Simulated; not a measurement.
**1 ML Mn on Rh(111), fcc site, 1 substrate layers: which magnetic order is lowest**

Aim: find out whether 1 ML Mn on Rh(111), fcc site, 1 substrate layers carries moments, and which collinear order costs least.

Calculated with an electronic-structure code; PBEsol; plane-wave spin-polarised DFT, collinear, PAW, relaxation of atoms; PAW set soft_1.

## (1) Starting point

The cell holds 2 atoms: 1 Rh and 1 Mn. Cell: a = 2.684 Å, b = 2.684 Å, c = 16.103 Å, α = 90.0°, β = 90.0°, γ = 120.0°. pseudomorphic film on the measured substrate lattice, hard-sphere layer spacings, unrelaxed, 14 A of vacuum. Vacuum lies along c.

## (2) Coarse relaxation

The free atoms are relaxed at fixed cell.

Input file input.yaml:

```yaml
crystal:
  lattice:
    - [2.683965, 0.0, 0.0]
    - [-1.341983, 2.324382, 0.0]
    - [0.0, 0.0, 16.102672]
  atoms:
    - { symbol: Rh, position: [0.0, 0.0, 0.43471] }
    - { symbol: Mn, position: [0.666667, 0.333333, 0.56529], spin: 3.5 }
magnetization:
  spin_polarized: true
kpoints:
  mp_grid: { grid: [10, 10, 1] }
hamiltonian:
  xc: pbesol
  pseudopotentials: { kind: paw, paw: { folder: soft_1 }, xc_functional: pbe }
scf:
  occupations: { method: fermi_dirac, width: 0.15 }
  lower_state_search: "off"
relax:
  adjacent_minimum: "off"
  f_tol: 0.05
  max_steps: 40
```

Run with:

```sh
dft run input.yaml --threads 4 --pin off --max-ram 8192MiB --backend cpu --events-out ev --progress --plain --runs-dir out
```

Numbers of over 12 decimals in the logs are rounded to 6 here.

Output:

```text
Warning: the atoms were moved onto the symmetric positions of the space group found under crystal.symmetry.tolerance 1.0e-5 (fractional; no operation is sought that the atoms, as they stand in a round, miss by more than twice it, and no atom is moved by as much as it), and the run uses the moved positions. Before a round's move an operation carried an atom to 1.34e-6 Å from where it should land, the largest such dist [...]
band count auto-derived: 23 (N_el = 32.0; filled up to band 16; 22 by the electrons, moments and atoms)
Engine: dft, aarch64-unknown-linux-gnu
Pseudopotentials: kind: paw
Pseudopotential: Rh, paw, valence charge 17, recommended cutoff 420 eV (normal), soft_1/Rh.paw
Pseudopotential: Mn, paw, valence charge 15, recommended cutoff 420 eV (normal), soft_1/Mn.paw
Functional definition: PBEsol
  exchange = pbesol_x
  correlation = pbesol_c
Crystal: 2 atoms, lattice volume = 100.457 Å³
Basis set: ecut = 420 eV, 2027 PW (Γ), exchange–correlation on 36×36×216 points (8 copies of the dense FFT grid, shifted against one another)
Bands: 23, of which v1, the nominal top of the filled ones, is band 16 counted from 1 (15 counted from 0)
Symmetry: 6 space group operations
Space group: P3m1 (ITA 156), of the structure as read, at distance tolerance 4.6e-5 Å
Magnetic group: BNS 156.49 (UNI 1279), of the structure as read, at distance tolerance 4.6e-5 Å
k-points: 14 of 100 (time reversal used)
Non-local potential: Rh, projectors of the file, l = 0: 3, l = 1: 2, l = 2: 2, l = 3: 1
Non-local potential: Mn, projectors of the file, l = 0: 3, l = 1: 2, l = 2: 3, l = 3: 1
PAW form: soft (Blöchl's): semilocal exchange-correlation on the pseudo side does not see the compensation charge
PAW frozen core: Rh, regenerated for the run's functional, and the local potential with it (the file was generated under x = pbe(κ = 0.804, μ = 0.219515), c = pbe(β = 0.066725))
PAW frozen core: Mn, regenerated for the run's functional, and the local potential with it (the file was generated under x = pbe(κ = 0.804, μ = 0.219515), c = pbe(β = 0.066725))
PAW one-centre angular grid: Rh, 590 points (default); XC on 64 Gauss nodes
PAW one-centre angular grid: Mn, 590 points (default); XC on 64 Gauss nodes
Initial density: superposition of atomic densities (neutral atoms: chi_scale 0, normalization atom)
Starting moments: Σ|m| = 3.5 μB on 1 of 2 sites
Initial wavefunctions: pseudopotential atomic-orbital guess
Functional: x = pbesol(κ = 0.804, μ = 0.123457), c = pbesol(β = 0.046)
SCF iter   1: F=—  HF=-10208.074724 eV  |F-HF|=—  |Δ(HF+E_count)|=         —  Δρ=9.31e-2 (↑5.76e-2 ↓9.31e-2)  dr2=6.69e1  dr2_m=6.90e-1  M=2.346 μB ∫|m|=2.634 μB  β_m=0.30  ethr=3.10e-3  ⟨swp⟩=7.9  Hψ=3508  notcnv=0
preconditioner: auto → LDOS  [metal: Δε(μ)=0.055 eV  Ē_g=6.998 eV  σ=0.150 eV  W_gap=0.09  n_scr=10 (ndim 8)  ℏωp=14.8 eV  f_vac=0.621  D(μ)=2.59/eV (n_scr^D=10)]
spin=Collinear: LDOS preconditioning applied to the charge; magnetization (m = ρ↑ − ρ↓) channel mixes plain (no charge-response kernel on spin).
SCF iter   2: F=—  HF=-10206.193803 eV  |F-HF|=—  |Δ(HF+E_count)|=    1.88e0  Δρ=4.92e-2 (↑3.66e-2 ↓4.92e-2)  dr2=2.26e1  dr2_m=1.16e-1  M=2.747 μB ∫|m|=3.088 μB  β_m=0.30  ethr=3.10e-3  ⟨swp⟩=2.8  Hψ=1322  notcnv=0  defer=2
SCF iter   3: F=—  HF=-10205.603708 eV  |F-HF|=—  |Δ(HF+E_count)|=   5.90e-1  Δρ=1.23e-2 (↑1.23e-2 ↓5.95e-3)  dr2=3.04e-1  dr2_m=3.29e-2  M=3.298 μB ∫|m|=3.556 μB  β_m=0.30  ethr=3.10e-3  ⟨swp⟩=2.5  Hψ=1282  notcnv=0  defer=2
SCF iter   4: F=—  HF=-10205.590513 eV  |F-HF|=—  |Δ(HF+E_count)|=   1.32e-2  Δρ=8.01e-3 (↑8.01e-3 ↓3.26e-3)  dr2=3.09e-1  dr2_m=1.33e-2  M=3.294 μB ∫|m|=3.555 μB  β_m=0.30  ethr=9.50e-4  ⟨swp⟩=2.2  Hψ=1113  notcnv=0  defer=2
Mixer restart at iter 4: flushing history
spin-set hold released at iteration 4 (the charge has settled, or the pull on large starting moments outlasts its swing): the magnetisation degrees of freedom join the quasi-Newton model from the next iteration; the mixer history was flushed
SCF iter   5: F=—  HF=-10205.596544 eV  |F-HF|=—  |Δ(HF+E_count)|=   6.03e-3  Δρ=7.14e-3 (↑7.14e-3 ↓2.59e-3)  dr2=2.02e-1  dr2_m=1.07e-2  M=3.328 μB ∫|m|=3.589 μB  β_m=0.53  ethr=9.50e-4  ⟨swp⟩=1.0  Hψ=730  notcnv=0  defer=2
SCF iter   6: F=—  HF=-10205.609041 eV  |F-HF|=—  |Δ(HF+E_count)|=   1.25e-2  Δρ=1.25e-3 (↑1.21e-3 ↓1.25e-3)  dr2=6.16e-3  dr2_m=9.35e-4  M=3.437 μB ∫|m|=3.690 μB  β_m=0.58  ethr=6.32e-4  ⟨swp⟩=2.0  Hψ=742  notcnv=0  defer=2
SCF iter   7: F=—  HF=-10205.611084 eV  |F-HF|=—  |Δ(HF+E_count)|=   2.04e-3  Δρ=1.11e-3 (↑1.11e-3 ↓1.08e-3)  dr2=3.40e-3  dr2_m=9.91e-4  M=3.494 μB ∫|m|=3.739 μB  β_m=0.79  ethr=1.93e-5  ⟨swp⟩=2.2  Hψ=1154  notcnv=0  defer=2
SCF iter   8: F=—  HF=-10205.611703 eV  |F-HF|=—  |Δ(HF+E_count)|=   6.19e-4  Δρ=5.78e-4 (↑5.78e-4 ↓5.77e-4)  dr2=3.82e-4  dr2_m=2.39e-4  M=3.518 μB ∫|m|=3.756 μB  β_m=0.87  ethr=1.06e-5  ⟨swp⟩=2.1  Hψ=849  notcnv=0  defer=2
SCF iter   9: F=—  HF=-10205.611857 eV  |F-HF|=—  |Δ(HF+E_count)|=   1.54e-4  Δρ=2.67e-4 (↑2.10e-4 ↓2.67e-4)  dr2=3.80e-4  dr2_m=6.66e-6  M=3.544 μB ∫|m|=3.777 μB  β_m=0.75  ethr=1.19e-6  ⟨swp⟩=2.4  Hψ=1233  notcnv=0  defer=2
SCF iter  10: F=-10205.611806 eV  HF=-10205.611807 eV  |F-HF|=5.79e-8  |Δ(HF+E_count)|=   5.05e-5  Δρ=8.76e-5 (↑8.76e-5 ↓4.57e-5)  dr2=4.39e-6  dr2_m=3.01e-6  M=3.544 μB ∫|m|=3.777 μB  ethr=1.95e-7  ⟨swp⟩=3.4  Hψ=2369  notcnv=0
SCF 1 converged in 10 iterations: F = -10205.611806 eV  dr2 = 4.39e-6
[...]
relax step   1: F+E_penalty+E_count = -10205.61180648 eV  Δ(F+E_penalty+E_count) = +0.000e0 eV  max|allowed force component| = 6.644e-1 eV/Å  Δτ_max = 0.0000 Å  (10 SCF iters, dr2 threshold 6.25e-5 eV, accepted)
[...]
relax step   2: F+E_penalty+E_count = -10205.65221475 eV  Δ(F+E_penalty+E_count) = -4.041e-2 eV  max|allowed force component| = 1.761e-1 eV/Å  Δτ_max = 0.0468 Å  (8 SCF iters, dr2 threshold 2.76e-5 eV, accepted)
[...]
relax step   3: F+E_penalty+E_count = -10205.65466671 eV  Δ(F+E_penalty+E_count) = -2.452e-3 eV  max|allowed force component| = 2.073e-2 eV/Å  Δτ_max = 0.0124 Å  (9 SCF iters, accepted)
SCF converged after 9 iterations
Magnetization: 3.3273 μB (17.6637 up, 14.3363 down)
Absolute magnetization: 3.5183 μB (∫|ρ↑−ρ↓|, with the PAW one-centre terms)
Spin contamination: 0.2301 ħ² per cell (⟨S²⟩ above its minimum at these occupations)
Per-site moments (μB) at R_I (Å): [(-0.033879, 1.038581), (3.056645, 1.038581)]
Free energy (F): -10205.654667 eV
Harris-Foulkes:  -10205.654667 eV  (|F-HF|=2.04e-8)
Internal energy: -10205.402509 eV  (E = F + TS)
E sigma→0 (E₀):  -10205.528588 eV
Entropy (-TS):   -0.252158 eV (-126.079 meV/atom)
Fermi energy:    1.766316 eV
--- Per-component energies (eV) ---
  E_band       = -858.913411
  E_kinetic    = 852.851052
  E_local      = -27237.678274  (includes V_loc(G=0)·N_el)
  E_nonlocal   = 764.306870
  E_hartree    = 12895.349356
  E_xc         = -306.407948
  E_vxc        = -388.325485  (∫ρ·V_xc dr)
  E_paw        = -4839.539607  (= ΣΔE_a)
  E_vpaw       = -640.756036  (= ΣTr[D̂ρ^β])
  E_aug_tail   = 0.000162  (compensation charges beyond the density's cutoff)
  E_ewald      = 7665.270029
  E_core_change = 0.445851  (= ΣΔE_core)
  E_smearing   = -0.252158  (= −TS)
  E_closure    = -0.000000  (closes the sum)
  Σ components = -10205.654667   (vs F -10205.654667, Δ=0.00e0)
--- Forces (eV/Å), atoms counted from 1 ---
  atom   1  Rh     0.00000000     0.00000000     0.02071555
  atom   2  Mn     0.00000000     0.00000000    -0.02074260
  max |Σ_I F_I| component: 2.70e-5 eV/Å
--- Relaxed structure (3 steps of the walk, 3 accepted, 0 SCFs on fresh bases) ---
  F+E_penalty+E_count = -10205.65466671 eV   max|allowed force component| = 2.073e-2 eV/Å
  atoms:
    - { symbol: Rh, position: [-1.9319026602237982e-17, -1.931900003120263e-17, 0.438382] }
    - { symbol: Mn, position: [0.666667, 0.333333, 0.561618] }
```

Elapsed: 4.9 s, on 4 threads of Arm Neoverse V1, shared host; peak memory 0.41 GiB; 18 s of CPU time.

The steps of the relaxation:

| step | energy less that of the first step (eV) | largest force component (eV/Å) |
| --- | --- | --- |
| 1 | 0.0000 | 0.6644 |
| 2 | -0.0404 | 0.1761 |
| 3 | -0.0429 | 0.0207 |

The run keeps the 6 symmetry operations that it works with, so distortions that break them were not tested.

The atoms that moved most (Å):

| atom | dx | dy | dz | length |
| --- | --- | --- | --- | --- |
| Rh1 | 0.000 | 0.000 | 0.059 | 0.059 |
| Mn2 | 0.000 | 0.000 | -0.059 | 0.059 |

The relaxed structure:

```
Rh Mn
1.0
     2.68397    0.00000    0.00000
    -1.34198    2.32438    0.00000
     0.00000    0.00000   16.10267
Rh Mn
1 1
Direct
  0.00000 0.00000 0.43838
  0.66667 0.33333 0.56162
```

The relaxation ends 21 meV an atom lower, with a largest force component of 0.021 eV/Å.

## (3) Relaxation

The relaxation goes on from the geometry reached so far.

input.yaml, the sections that differ from step 2:

```yaml
crystal:
  lattice:
    - [2.68396507, 2.9e-07, 0.0]
    - [-1.34198279, 2.32438179, 0.0]
    - [0.0, 0.0, 16.102672]
  atoms:
    - { symbol: Rh, position: [0.0, 0.0, 0.43838204] }
    - { symbol: Mn, position: [0.66666667, 0.33333333, 0.56161796], spin: 3.5 }
kpoints:
  mp_grid: { grid: [14, 14, 1] }
relax:
  adjacent_minimum: "off"
  f_tol: 0.01
  max_steps: 60
# magnetization, hamiltonian, scf: as in step 2
```

Output:

```text
[...]
Crystal: 2 atoms, lattice volume = 100.457 Å³
Basis set: ecut = 420 eV, 2027 PW (Γ), exchange–correlation on 36×36×216 points (8 copies of the dense FFT grid, shifted against one another)
Bands: 23, of which v1, the nominal top of the filled ones, is band 16 counted from 1 (15 counted from 0)
[... 1 set-up line as in the run before ...]
[...]
k-points: 24 of 196 (time reversal used)
[...]
Starting moments: Σ|m| = 3.5 μB on 1 of 2 sites
[...]
SCF iter   1: F=—  HF=-10208.222838 eV  |F-HF|=—  |Δ(HF+E_count)|=         —  Δρ=9.49e-2 (↑5.60e-2 ↓9.49e-2)  dr2=6.29e1  dr2_m=8.47e-1  M=2.244 μB ∫|m|=2.560 μB  β_m=0.30  ethr=3.10e-3  ⟨swp⟩=7.8  Hψ=6008  notcnv=0
[...]
SCF iter  11: F=-10205.653702 eV  HF=-10205.653702 eV  |F-HF|=1.38e-7  |Δ(HF+E_count)|=   2.81e-6  Δρ=3.22e-5 (↑1.87e-5 ↓3.22e-5)  dr2=2.18e-6  dr2_m=2.61e-7  M=3.426 μB ∫|m|=3.559 μB  ethr=7.81e-9  ⟨swp⟩=3.8  Hψ=4674  notcnv=0
SCF 1 converged in 11 iterations: F = -10205.653702 eV  dr2 = 2.18e-6
[...]
relax step   1: F+E_penalty+E_count = -10205.65370183 eV  Δ(F+E_penalty+E_count) = +0.000e0 eV  max|allowed force component| = 5.143e-2 eV/Å  Δτ_max = 0.0000 Å  (11 SCF iters, dr2 threshold 2.50e-6 eV, accepted)
[...]
relax step   2: F+E_penalty+E_count = -10205.65386924 eV  Δ(F+E_penalty+E_count) = -1.674e-4 eV  max|allowed force component| = 1.899e-2 eV/Å  Δτ_max = 0.0024 Å  (7 SCF iters, dr2 threshold 1.65e-7 eV, accepted)
[...]
relax step   3: F+E_penalty+E_count = -10205.65389610 eV  Δ(F+E_penalty+E_count) = -2.686e-5 eV  max|allowed force component| = 3.592e-4 eV/Å  Δτ_max = 0.0014 Å  (7 SCF iters, accepted)
SCF converged after 7 iterations
Magnetization: 3.4423 μB (17.7211 up, 14.2789 down)
Absolute magnetization: 3.5898 μB (∫|ρ↑−ρ↓|, with the PAW one-centre terms)
[...]
Per-site moments (μB) at R_I (Å): [(0.014496, 1.041050), (3.108525, 1.041050)]
Free energy (F): -10205.653896 eV
[...]
Internal energy: -10205.406006 eV  (E = F + TS)
E sigma→0 (E₀):  -10205.529951 eV
Entropy (-TS):   -0.247890 eV (-123.945 meV/atom)
Fermi energy:    1.765290 eV
[...]
--- Forces (eV/Å), atoms counted from 1 ---
  atom   1  Rh     0.00000000     0.00000000    -0.00038994
  atom   2  Mn     0.00000000     0.00000000     0.00032841
  max |Σ_I F_I| component: 6.15e-5 eV/Å
--- Relaxed structure (3 steps of the walk, 3 accepted, 0 SCFs on fresh bases) ---
  F+E_penalty+E_count = -10205.65389610 eV   max|allowed force component| = 3.592e-4 eV/Å
  atoms:
    - { symbol: Rh, position: [1.8330567037531246e-17, -1.856413167722551e-17, 0.438146] }
    - { symbol: Mn, position: [0.666667, 0.333333, 0.561854] }
```

The job ended after 7.9 s (4 threads; peak memory 0.46 GiB; 29 s of CPU time).

No atom moved by 0.005 Å in the relaxation.

## (4) Start 1: ferro +

The density is converged from the given moments; the state reached depends on that start.

All moments start parallel, the simplest order.

input.yaml, the sections that differ from step 3:

```yaml
crystal:
  lattice:
    - [2.68396507, 2.9e-07, 0.0]
    - [-1.34198279, 2.32438179, 0.0]
    - [0.0, 0.0, 16.102672]
  atoms:
    - { symbol: Rh, position: [0.0, 0.0, 0.43814639] }
    - { symbol: Mn, position: [0.66666667, 0.33333333, 0.56185361], spin: 3.5 }
checkpoint:
  write: ground.run
  compress: false
  write_wavefunctions: false
  write_every: 100000
# magnetization, kpoints, hamiltonian, scf: as in step 3
# relax: removed
```

Output:

```text
[...]
Crystal: 2 atoms, lattice volume = 100.457 Å³
Basis set: ecut = 420 eV, 2027 PW (Γ)
Bands: 23, of which v1, the nominal top of the filled ones, is band 16 counted from 1 (15 counted from 0)
[... 1 set-up line as in the run before ...]
[...]
k-points: 24 of 196 (time reversal used)
[...]
Starting moments: Σ|m| = 3.5 μB on 1 of 2 sites
[...]
SCF iter   1: F=—  HF=-10208.215842 eV  |F-HF|=—  |Δ(HF+E_count)|=         —  Δρ=9.47e-2 (↑5.61e-2 ↓9.47e-2)  dr2=6.32e1  dr2_m=8.36e-1  M=2.249 μB ∫|m|=2.565 μB  β_m=0.30  ethr=3.10e-3  ⟨swp⟩=7.7  Hψ=6005  notcnv=0
[...]
SCF iter  13: F=-10205.653878 eV  HF=-10205.653878 eV  |F-HF|=2.06e-8  |Δ(HF+E_count)|=   1.55e-7  Δρ=3.97e-6 (↑1.52e-6 ↓3.97e-6)  dr2=3.24e-8  dr2_m=3.85e-9  M=3.442 μB ∫|m|=3.576 μB  ethr=3.13e-10  ⟨swp⟩=3.0  Hψ=2634  notcnv=0
SCF 1 converged in 13 iterations: F = -10205.653878 eV  dr2 = 3.24e-8
[...]
SCF converged after 13 iterations
Magnetization: 3.4422 μB (17.7211 up, 14.2789 down)
Absolute magnetization: 3.5897 μB (∫|ρ↑−ρ↓|, with the PAW one-centre terms)
[...]
Per-site moments (μB) at R_I (Å): [(0.014534, 1.041050), (3.108392, 1.041050)]
Free energy (F): -10205.653878 eV
[...]
Internal energy: -10205.405976 eV  (E = F + TS)
E sigma→0 (E₀):  -10205.529927 eV
Entropy (-TS):   -0.247902 eV (-123.951 meV/atom)
Fermi energy:    1.765312 eV
[...]
```

It took 3.5 s on 4 threads; peak memory 0.42 GiB; 13 s of CPU time.

Reading the cycles: dr2 is the Hartree energy of the density residual (eV), the measure of convergence; HF is the Harris–Foulkes estimate of the energy, which meets the free energy F at convergence.

Site moment by atom:

| atom | site moment (μB) |
| --- | --- |
| Rh1 | 0.01 |
| Mn2 | 3.11 |

The run ends ferromagnetic, with moments up to 3.11 μB.

## (5) Order 2, typed as antiferro q=(0,1/2,0) +−

Wavevectors q are in fractions of the reciprocal vectors of the first cell as typed.

Opposed moments come next; the k mesh has the same density, so that energies compare.

The cell is doubled to 4 atoms to hold this order.

input.yaml, the sections that differ from step 4:

```yaml
crystal:
  lattice:
    - [2.68396507, 2.9e-07, 0.0]
    - [-2.68396558, 4.64876358, 0.0]
    - [0.0, 0.0, 16.102672]
  atoms:
    - { symbol: Rh, position: [0.0, 0.0, 0.43814639] }
    - { symbol: Rh, position: [0.0, 0.5, 0.43814639] }
    - { symbol: Mn, position: [0.66666667, 0.166666665, 0.56185361], spin: 3.5 }
    - { symbol: Mn, position: [0.66666667, 0.666666665, 0.56185361], spin: -3.5 }
kpoints:
  mp_grid: { grid: [14, 7, 1] }
# magnetization, hamiltonian, scf, checkpoint: as in step 4
```

Output:

```text
[...]
Crystal: 4 atoms, lattice volume = 200.915 Å³
Basis set: ecut = 420 eV, 3963 PW (Γ)
Bands: 44, of which v1, the nominal top of the filled ones, is band 32 counted from 1 (31 counted from 0)
Symmetry: 2 space group operations
[...]
k-points: 32 of 98 (time reversal used)
[...]
Starting moments: Σ|m| = 7 μB on 2 of 4 sites
Starting magnetic order: antiferromagnet; a translation exchanges its spin sublattices: spin-degenerate at every k-point
[...]
SCF iter   1: F=—  HF=-20416.411603 eV  |F-HF|=—  |Δ(HF+E_count)|=         —  Δρ=6.95e-2 (↑6.95e-2 ↓6.95e-2)  dr2=9.99e1  dr2_m=1.32e0  M=0.000 μB ∫|m|=5.368 μB  β_m=0.30  ethr=3.10e-3  ⟨swp⟩=10.3  Hψ=7304  notcnv=0  defer=8
[...]
SCF iter  13: F=-20412.091354 eV  HF=-20412.091354 eV  |F-HF|=1.13e-8  |Δ(HF+E_count)|=   5.99e-7  Δρ=3.27e-6 (↑3.26e-6 ↓3.27e-6)  dr2=3.28e-8  dr2_m=1.41e-8  M=0.000 μB ∫|m|=7.358 μB  ethr=1.56e-10  ⟨swp⟩=1.9  Hψ=4221  notcnv=0
SCF 1 converged in 13 iterations: F = -20412.091354 eV  dr2 = 3.28e-8
[...]
SCF converged after 13 iterations
Magnetization: 0.0000 μB (32.0000 up, 32.0000 down)
Absolute magnetization: 7.3762 μB (∫|ρ↑−ρ↓|, with the PAW one-centre terms)
[...]
Per-site moments (μB) at R_I (Å): [(0.037977, 1.041050), (-0.037977, 1.041050), (3.258616, 1.041050), (-3.258616, 1.041050)]
Free energy (F): -20412.091354 eV
[...]
Internal energy: -20411.783284 eV  (E = F + TS)
E sigma→0 (E₀):  -20411.937319 eV
Entropy (-TS):   -0.308070 eV (-77.018 meV/atom)
Fermi energy:    1.677048 eV
[...]
```

Wall time 7.8 s (4 threads); peak memory 0.66 GiB.

Site moment by atom:

| atom | site moment (μB) |
| --- | --- |
| Rh1 | 0.04 |
| Rh2 | -0.04 |
| Mn3 | 3.26 |
| Mn4 | -3.26 |

The run ends antiferromagnetic, with moments up to 3.26 μB, 196 meV an atom below the first run in free energy.

## (6) The states side by side

Lowest of the starts tried; no proof of the ground state. Ranking, by row:

| typed order | final state | order kept | energy over the lowest (meV an atom) | energy (meV a magnetic atom) | largest moment (μB) | net moment (μB a cell) | atoms |
| --- | --- | --- | --- | --- | --- | --- | --- |
| antiferro q=(0,1/2,0) +- | antiferromagnetic | yes | 0 | 0 | 3.259 | 0 | 4 |
| ferro + | ferromagnetic | yes | 195.9 | 391.8 | 3.108 | 3.442 | 2 |

## (7) Results

| Property | Result |
| --- | --- |
| lowest state found | antiferromagnetic (typed antiferro q=(0,1/2,0) +−) |
| largest site moment in that state | 3.26 μB |
| net moment a cell in that state | 0 μB |
| next state | ferromagnetic, 392 meV a magnetic atom higher |

Of the runs that finished, the antiferromagnetic state from the start «antiferro q=(0,1/2,0) +−» lies lowest, with moments up to 3.26 μB, 392 meV a magnetic atom below the next, a ferromagnetic state. The moments on Mn change by no more than 5 % between the orders, so they keep their size. A coupling run on the lowest state with moments reads a negative rotation (-160 meV a cell at q = (0.42, -0.46, 0.00) of its cell, a point of a coarse mesh), so another order, collinear or not, may lie lower; for orders in the ranking the self-consistent energies outweigh this reading.

Caveats: Only free energies at a smearing of 0.15 eV are compared; with states at the Fermi level the differences shift at zero width. Only 2 distinct end states were reached, which is no proof of the ground state: further patterns and wavevectors are not in the ranking. The program's own search for lower states was off in the run that this rests on.

[Logs and program files are shortened in this print: banners, set-up blocks, solver, clock and traceback lines can be left out without a mark of their own.]

[Logs are printed without paths, hosts, clocks, repeated set-up lines and the standing remarks that a program may print on its own settings, such as how far it seeks lower states.]

[Hosts, paths, dates, database ids (printed as entryN), source tags and the programs' standing remarks are cut or masked in the printed files.]

[Where a cell is said to come from a database of computed structures, the database is the Materials Project.]
